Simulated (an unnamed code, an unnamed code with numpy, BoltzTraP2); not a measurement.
## Band extrema and thermoelectric coefficients of Na3TeCl (invented, antiperovskite type)

Aim: where do the bands of Na3TeCl (invented, antiperovskite type) have their extrema, how heavy are electrons and holes, and what Seebeck coefficient follows?

Method: DFT PBEsol, scalar-relativistic, plane waves, PAW, in the unnamed code.

Most raw output is cut from this account.

## (1) The structure

Symmetry: Pm-3m, No. 221, cubic system. The conventional cell has a = 6.460 Å, b = 6.460 Å, c = 6.460 Å, α = 90.00°, β = 90.00°, γ = 90.00°. Cl has 12 Na at 4.57 Å nearest. Nearest to Te lie 6 Na at 3.23 Å. Na has 2 Te at 3.23 Å nearest. Farther neighbours and most contacts between anions are not listed.

## (2) A first look on a coarse mesh

A coarse mesh with broad smearing shows cheaply whether there is a gap and how far the cell is from rest. The later settings follow from it.

input.yaml

```yaml
crystal:
  lattice:
    - [6.46, 0.0, 0.0]
    - [0.0, 6.46, 0.0]
    - [0.0, 0.0, 6.46]
  atoms:
    - { symbol: Cl, position: [0.0, 0.0, 0.0] }
    - { symbol: Te, position: [0.5, 0.5, 0.5] }
    - { symbol: Na, position: [0.5, 0.5, 0.0] }
    - { symbol: Na, position: [0.5, 0.0, 0.5] }
    - { symbol: Na, position: [0.0, 0.5, 0.5] }
kpoints:
  mp_grid: { grid: [4, 4, 4] }
hamiltonian:
  xc: pbesol
scf:
  occupations: { method: gaussian, width: 0.1 }
output:
  forces: true
  stress: true
  eigenvalues: true
```

Run with:

```sh
$ dft run input.yaml --threads 4 --pin off --max-ram 9216MiB --backend cpu --events-out ev --progress --plain --runs-dir out
```

Wall time 1.1 s (4 threads of Arm Neoverse V2, shared host); peak memory 0.55 GiB.

This step gave:

```
free energy                         : -12393.8268 eV
pressure                            : -2.239 GPa
energy per atom                     : -2478.7654 eV
volume per atom                     : 53.92 Å³
VBM k                               : 0, 0, 0
CBM k                               : 0, 0, 0
gap on the ground-state mesh        : 2.094 eV
direct gap on the ground-state mesh : 2.094 eV
```

The cell starts stretched (-2.2 GPa), and the mesh shows a gap of 2.09 eV.

## (3) Relaxing the structure

Band edges move by tens of meV for each per cent of volume, so cell and ions are relaxed before anything is read from the bands.

Edit input.yaml of step 2 so:

```diff
@@ -16,3 +16,3 @@
 scf:
-  occupations: { method: gaussian, width: 0.1 }
+  occupations: { method: gaussian, width: 0.02 }
 output:
@@ -21 +21,6 @@
   eigenvalues: true
+relax:
+  adjacent_minimum: "off"
+  f_tol: 0.005
+  max_steps: 80
+  cell: { stress_tol: 0.05 }
```

Run time: 8.2 s. Hardware: 4 threads; peak memory 0.59 GiB; 30 s of CPU time.

Step by step:

```csv
step,energy less that of the first step (eV),largest force component (eV/Å),pressure (GPa),volume (Å³)
1,0.0000,0.0000,-2.24,269.59
2,-0.2353,0.0000,-2.08,252.24
3,-0.6320,0.0000,-1.32,216.37
4,-0.7476,0.0000,0.44,184.07
5,-0.7547,0.0000,-0.09,191.20
6,-0.7552,0.0000,0.00,189.93
7*,-0.7531,0.0000,-0.01,189.93
```

Relaxation steps marked * repeat the geometry before them on a plane-wave basis chosen anew for their cell, so energy and pressure can jump there.

Forces are held to the 48 operations that the run works with; a distortion that breaks them can't arise in this run.

```csv
"conventional cell, symmetrised",before,after,change
a (Å),6.460,5.748,-11.0 %
b (Å),6.460,5.748,-11.0 %
c (Å),6.460,5.748,-11.0 %
volume (Å³/atom),53.92,37.99,-29.5 %
```

The relaxed structure:

```
Cl Te Na
1.0
     5.74820    0.00000    0.00000
     0.00000    5.74820    0.00000
     0.00000    0.00000    5.74820
Cl Te Na
1 1 3
Cartesian
  0.0000 0.0000 0.0000
  2.8741 2.8741 2.8741
  2.8741 2.8741 0.0000
  2.8741 0.0000 2.8741
  0.0000 2.8741 2.8741
```

Numbers from this step:

```yaml
free_energy: -12394.5799 eV
pressure: -0.008003 GPa
energy_per_atom: -2478.9160 eV
volume_per_atom: 37.99 Å³
gap_on_the_ground_state_mesh: 2.551 eV
direct_gap_on_the_ground_state_mesh: 2.551 eV
```

The relaxation ends with a pressure of -0.01 GPa.

## (4) Relaxation

This relaxation starts from the cell in which the run before ended, with a plane-wave basis chosen for that cell.

Edit input.yaml of step 3 so:

```diff
@@ -2,5 +2,5 @@
   lattice:
-    - [6.46, 0.0, 0.0]
-    - [0.0, 6.46, 0.0]
-    - [0.0, 0.0, 6.46]
+    - [5.7481972357, 0.0, 0.0]
+    - [0.0, 5.7481972357, 0.0]
+    - [0.0, 0.0, 5.7481972357]
   atoms:
@@ -21,2 +21,6 @@
   eigenvalues: true
+  write_density: true
+  write_potential: true
+  elf: true
+  volumetric_format: npy
 relax:
```

The job ended after 2.1 s (4 threads; peak memory 0.48 GiB).

Little changed from the start: no atom moved by 0.005 Å and no cell edge by 0.1 %.

Numbers from this step:

- pressure: -0.008005 GPa

## (5) Tight relaxation

The runs that follow take small differences, which need a base closer to rest than an ordinary relaxation gives.

input.yaml, the sections that differ from step 4:

```yaml
scf:
  occupations: { method: fixed }
output:
  forces: true
  stress: true
  eigenvalues: true
relax:
  adjacent_minimum: "off"
  f_tol: 0.001
  max_steps: 60
  cell: { stress_tol: 0.01 }
# crystal, kpoints, hamiltonian: as in step 4
```

It took 2.1 s on 4 threads; peak memory 0.48 GiB; 7.4 s of CPU time.

Little changed from the start: no atom moved by 0.005 Å and no cell edge by 0.1 %.

## (6) Band mesh and path

Transport needs the bands over the whole zone. They are solved at fixed density on 10×10×10 points, with empty bands.

input.yaml, the sections that differ from step 5:

```yaml
kpoints:
  mp_grid: { grid: [4, 4, 4] }
  band_path:
    path:
      - [[0.0, 0.0, 0.0], [0.0, 0.5, 0.0], [0.5, 0.5, 0.0], [0.0, 0.0, 0.0], [0.5, 0.5, 0.5], [0.0, 0.5, 0.0]]
      - [[0.5, 0.5, 0.5], [0.5, 0.5, 0.0]]
    npoints: 8
scf:
  occupations: { method: gaussian, width: 0.01 }
  n_extra_bands: 11
output:
  eigenvalues: true
  boltztrap: { nscf_kmesh: [10, 10, 10] }
checkpoint:
  read: start.run
  write: ck
  compress: false
  write_wavefunctions: false
  write_every: 100000
# crystal, hamiltonian: as in step 5
# relax: removed
```

It took 5.5 s on 4 threads; peak memory 0.49 GiB; 21 s of CPU time.

Numbers from this step:

| Property | Result |
| --- | --- |
| free energy | -12394.5801 eV |

The electronic bands at the labelled points (eV, zero at the Fermi level of the run; v1 is the highest filled band, c1 the lowest empty one):

```csv
point,v4,v3,v2,v1,c1,c2,c3,c4
Γ,-1.94,-1.28,-1.28,-1.28,1.28,3.47,3.47,6.03
halfway,-1.87,-1.66,-1.35,-1.35,1.92,3.75,3.84,5.36
X,-1.76,-1.76,-1.45,-1.45,2.82,3.59,4.34,4.91
halfway,-1.75,-1.56,-1.44,-1.43,3.11,3.13,4.61,4.66
M,-1.74,-1.43,-1.43,-1.41,2.73,3.30,4.71,4.71
halfway,-1.81,-1.71,-1.38,-1.37,2.36,3.71,4.23,4.80
Γ,-1.94,-1.28,-1.28,-1.28,1.28,3.47,3.47,6.03
halfway,-2.07,-1.53,-1.49,-1.49,2.80,4.11,4.11,4.26
R,-1.97,-1.90,-1.90,-1.90,3.67,3.67,3.67,5.56
halfway,-1.83,-1.73,-1.54,-1.42,3.25,3.67,3.92,4.41
X,-1.76,-1.76,-1.45,-1.45,2.82,3.59,4.34,4.91
jump to R,-1.97,-1.90,-1.90,-1.90,3.67,3.67,3.67,5.56
halfway,-1.82,-1.71,-1.58,-1.58,3.13,3.98,3.98,4.17
M,-1.74,-1.43,-1.43,-1.41,2.73,3.30,4.71,4.71
```

On this path the gap is direct, 2.55 eV, with the valence top at Γ and the conduction bottom at Γ.

## (7) Effective masses

Central differences along 13 directions give the curvature at each extremum. Two step lengths are used, which the caption names.

input.yaml, the sections that differ from step 6:

```yaml
kpoints:
  mp_grid: { grid: [4, 4, 4] }
output:
  eigenvalues: true
  eigenstates:
    kpoints:
      - [0.0, 0.0, 0.0]
      - [0.007318832, 0.0, 0.0]
      - [0.0, 0.007318832, 0.0]
      - [0.0, 0.0, 0.007318832]
      - [0.005175196, 0.005175196, 0.0]
      - [0.005175196, -0.005175196, 0.0]
      - [0.005175196, 0.0, 0.005175196]
      - [0.005175196, 0.0, -0.005175196]
      [... 151 more points cut here ...]
# crystal, hamiltonian, scf, checkpoint: as in step 6
```

The job ended after 10 s (4 threads; peak memory 0.75 GiB).

This step gave:

```
gap                             : 2.551 eV
least direct gap at the extrema : 2.551 eV
```

Principal masses from central differences at 0.008 and 0.03 1/Å; none where several bands meet, where no mass tensor could be fitted or where the gap at the point is too small for a parabola. Band extrema:

```csv
band,point,k1,k2,k3,valleys in the zone,degeneracy,E - E_VBM (eV),direct gap there (eV),m1 (m_e),m2 (m_e),m3 (m_e),DOS mass of one valley (m_e),conductivity mass (m_e),non-parabolicity (1/eV)
conduction,Γ,0,0,0,1,1,2.551,2.551,0.348,0.348,0.348,0.348,0.348,-
valence,Γ,0,0,0,1,3,0,2.551,-,-,-,-,-,-
valence,M,0,-0.5,-0.5,3,1,-0.1327,4.14,0.725,11.8,11.8,4.66,1.94,-
```

Cartesian directions of the cell. Directional masses, by row:

```csv
band,point,branch from the edge,offset from the edge (eV),m along 100 (m_e),m along 010 (m_e),m along 001 (m_e),m along 110 (m_e),m along 101 (m_e),m along 011 (m_e),m along 111 (m_e)
conduction,Γ,1,0,0.348,0.348,0.348,0.348,0.348,0.348,0.348
valence,Γ,1,0,3.67,3.67,3.67,3.67,3.67,3.67,3.62
valence,Γ,2,0,3.67,3.67,3.67,3.61,3.61,3.61,3.62
valence,Γ,3,0,0.507,0.507,0.507,0.508,0.508,0.508,0.509
valence,M,1,0,0.701,9.88,9.88,1.4,1.4,10,1.98
valence,M,2,0.0175,1.78,11.9,11.9,2.69,2.69,-,8.42
valence,M,3,0.0175,1.78,1.81,1.81,1.8,1.8,1.35,1.39
```

The band alignment (eV, zero at the valence-band maximum):

```csv
,energy (eV)
conduction Γ,2.55
valence Γ,0.00
valence Γ,0.00
valence Γ,0.00
valence M,-0.13
valence M,-0.15
valence M,-0.15
```

The refined gap is 2.551 eV, within a few meV of the value on the ground-state mesh. The valence top is threefold here, which spin–orbit coupling would split.

## (8) Boltzmann transport at constant relaxation time

Boltzmann transport with one relaxation time: doping only moves the chemical potential, and τ drops out of the Seebeck and Hall coefficients.

This step: DFT PBEsol, scalar-relativistic, plane waves, PAW (unnamed code with numpy post-processing).

This step gave:

```
hole density-of-states mass at 300 K     : 7.23 m_e, all valleys
electron density-of-states mass at 300 K : 0.348 m_e, all valleys; rough where light
gap used                                 : 2.551 eV
```

Rigid bands, constant relaxation time; rows that the mesh does not resolve are left out; x, y and z agree. Transport, by row, the first 40 of 48 rows:

```csv
T (K),"doping (cm^-3, + holes)",mu - E_VBM (eV),S x (uV/K),sigma/tau x (1/(Ω m s)),kappa_e/tau x (W/(m K s)),S² sigma/tau x (W/(m K² s)),"R_H, B along z (cm³/C)",Lorenz number (1e-8 V²/K²),conductivity mass (m_e),minority/majority carriers,mean S with tau ~ 1/DOS (uV/K)
300,-1.00e21,3.347,-12.8,4.84e19,3.53e14,7.96e9,-0.00625,2.44,0.583,2.90e-57,-2.7
300,-3.00e20,2.956,-26.2,1.85e19,1.33e14,1.26e10,-0.0208,2.4,0.457,3.60e-50,-12.2
300,-1.00e20,2.757,-51.4,6.89e18,4.81e13,1.82e10,-0.0624,2.33,0.409,2.30e-46,-29.7
300,-3.00e19,2.643,-102.8,2.21e18,1.43e13,2.34e10,-0.208,2.15,0.382,6.50e-44,-67.6
300,-1.00e19,2.585,-172.9,7.62e17,4.55e12,2.28e10,-0.626,1.99,0.37,1.80e-42,-130.5
300,-3.00e18,2.543,-266.2,2.32e17,1.32e12,1.65e10,-2.08,1.9,0.364,3.10e-41,-219.3
300,-1.00e18,2.511,-357.7,7.78e16,4.35e11,9.96e9,-6.24,1.86,0.362,3.20e-40,-309
300,-1.00e17,2.45,-554.7,7.80e15,4.33e10,2.40e9,-62.4,1.85,0.361,3.40e-38,-505.1
300,1.00e17,0.2195,965.2,6.96e14,4.44e9,6.49e8,91.9,2.13,4.05,3.40e-38,878.2
300,1.00e18,0.16,766.8,6.96e15,4.44e10,4.10e9,9.18,2.13,4.05,3.40e-40,679.8
300,3.00e18,0.1316,672.2,2.09e16,1.33e11,9.44e9,3.06,2.13,4.05,3.80e-41,585.2
300,1.00e19,0.1003,568.7,6.96e16,4.44e11,2.25e10,0.917,2.13,4.05,3.40e-42,481.7
300,3.00e19,0.0716,474.7,2.08e17,1.33e12,4.70e10,0.305,2.13,4.05,3.80e-43,387.6
300,1.00e20,0.0394,373.2,6.91e17,4.41e12,9.63e10,0.0905,2.13,4.08,3.20e-44,286.1
300,3.00e20,0.0082,284.6,2.04e18,1.31e13,1.66e11,0.0293,2.13,4.13,3.20e-45,197.5
300,1.00e21,-0.0316,198.6,6.55e18,4.09e13,2.58e11,0.00784,2.08,4.3,2.10e-46,113.4
600,-1.00e21,3.342,-25.4,4.81e19,6.91e14,3.11e10,-0.00626,2.4,0.586,1.60e-28,-4.7
600,-3.00e20,2.949,-52.3,1.82e19,2.53e14,4.98e10,-0.0209,2.31,0.463,1.10e-24,-25.2
600,-1.00e20,2.746,-98,6.75e18,8.71e13,6.48e10,-0.0626,2.15,0.417,1.60e-22,-60.8
600,-3.00e19,2.618,-173.4,2.14e18,2.54e13,6.43e10,-0.209,1.98,0.395,6.40e-21,-127
600,-1.00e19,2.54,-257.6,7.28e17,8.31e12,4.83e10,-0.627,1.9,0.387,8.60e-20,-207.1
600,-3.00e18,2.47,-357.3,2.20e17,2.47e12,2.81e10,-2.09,1.87,0.384,1.10e-18,-305.1
600,-1.00e18,2.411,-450.8,7.36e16,8.20e11,1.50e10,-6.27,1.86,0.383,1.00e-17,-398.1
600,-1.00e17,2.291,-648.7,7.37e15,8.19e10,3.10e9,-62.7,1.85,0.382,1.10e-15,-595.7
600,1.00e17,0.5088,1062,5.66e14,4.46e9,6.38e8,60.5,1.31,4.98,1.10e-15,1007
600,1.00e18,0.3897,863.2,5.66e15,4.46e10,4.22e9,6.05,1.31,4.98,1.10e-17,808.3
600,3.00e18,0.3329,768.6,1.70e16,1.34e11,1.00e10,2.01,1.31,4.98,1.20e-18,713.6
600,1.00e19,0.2706,664.9,5.66e16,4.45e11,2.50e10,0.604,1.31,4.98,1.10e-19,610
600,3.00e19,0.2137,570.3,1.70e17,1.33e12,5.52e10,0.201,1.31,4.98,1.20e-20,515.6
600,1.00e20,0.1509,466.8,5.64e17,4.43e12,1.23e11,0.0598,1.31,4.99,1.10e-21,412.9
600,3.00e20,0.0927,373,1.68e18,1.32e13,2.34e11,0.0195,1.3,5.02,1.10e-22,321.3
600,1.00e21,0.0257,271.8,5.50e18,4.25e13,4.06e11,0.00539,1.29,5.13,9.30e-24,227.5
900,-1.00e21,3.334,-38,4.75e19,9.98e14,6.85e10,-0.00628,2.33,0.593,8.00e-19,-7.3
900,-3.00e20,2.937,-76.9,1.79e19,3.54e14,1.06e11,-0.0209,2.2,0.472,4.40e-16,-39.6
900,-1.00e20,2.725,-136.1,6.57e18,1.20e14,1.22e11,-0.0628,2.03,0.429,2.10e-14,-90.3
900,-3.00e19,2.578,-222.2,2.06e18,3.54e13,1.02e11,-0.209,1.91,0.41,4.60e-13,-170.3
900,-1.00e19,2.476,-310.9,6.98e17,1.17e13,6.74e10,-0.628,1.86,0.404,5.10e-12,-256.7
900,-3.00e18,2.377,-412.4,2.11e17,3.50e12,3.58e10,-2.09,1.84,0.401,6.10e-11,-357.3
900,-1.00e18,2.29,-506.4,7.03e16,1.16e12,1.80e10,-6.28,1.84,0.401,5.60e-10,-451
900,-1.00e17,2.111,-704.5,7.04e15,1.16e11,3.49e9,-62.8,1.84,0.401,5.70e-8,-649
```

Mean of the diagonal. Seebeck coefficient against p-type doping:

```csv
p-type doping (cm^-3),300 K (μV/K),600 K (μV/K),900 K (μV/K)
1.0e17,965,1062,1094
1.0e18,767,863,895
3.0e18,672,769,800
1.0e19,569,665,697
3.0e19,475,570,602
1.0e20,373,467,498
3.0e20,285,373,404
1.0e21,199,272,300
```

The density of states has structure finer than the step of the table below, so its rows give means over 0.2 eV, whole bins alone (the curve runs from -1.5 to 4.04 eV). Peaks (eV: height): -0.92: 13.5, -0.48: 16.1, -0.14: 29.9.

Density of states against energy, zero at the valence-band maximum; means over each step:

energy (eV), density of states (states/eV/cell) and a bar:
```
     -1.4        0.0 
     -1.2        0.4 #
     -1.0        9.7 ################
     -0.8        7.9 #############
     -0.6       10.8 ##################
     -0.4       10.2 #################
     -0.2       17.8 ##############################
      0.0        3.2 #####
      0.2        0.0 
      0.4        0.0 
      0.6        0.0 
      0.8        0.0 
      1.0        0.0 
      1.2        0.0 
      1.4        0.0 
      1.6        0.0 
      1.8        0.0 
      2.0        0.0 
      2.2        0.0 
      2.4        0.0 
      2.6        0.1 
      2.8        0.2 
      3.0        0.3 
      3.2        0.4 #
      3.4        0.5 #
      3.6        0.7 #
      3.8        0.9 #
```

Settings: bands on 10×10×10 points, 416 star functions (5 a point), sums on 70×70×70; no shift of the gap.

The thermal density-of-states mass of electrons, 0.35 mₑ, agrees with 0.35 mₑ from the curvature and the valley count.

## (9) The same bands in BoltzTraP2

BoltzTraP2 reads the same dense bands, as an independent check.

This step: DFT PBEsol, scalar-relativistic, plane waves, PAW; rigid bands, constant relaxation time (BoltzTraP2 26.3.1).

Run with:

```sh
$ btp2 -vv -n 4 interpolate -m 5 -e -0.12 -E 0.12 boltztrap.boltztrap
$ btp2 -vv -n 4 integrate interpolation.bt2 200:900:200
```

Wall time 3.6 s (4 threads); peak memory 0.75 GiB.

(Part 1 of 2 ends here.)

[Launcher and loader lines and one remark on files are left out of these logs.]

[Logs are printed without paths, hosts, clocks, repeated set-up lines and the standing remarks that a program may print on its own settings, such as how far it seeks lower states.]

[Hosts, paths, dates, database ids (printed as entryN), source tags and the programs' standing remarks are cut or masked in the printed files.]
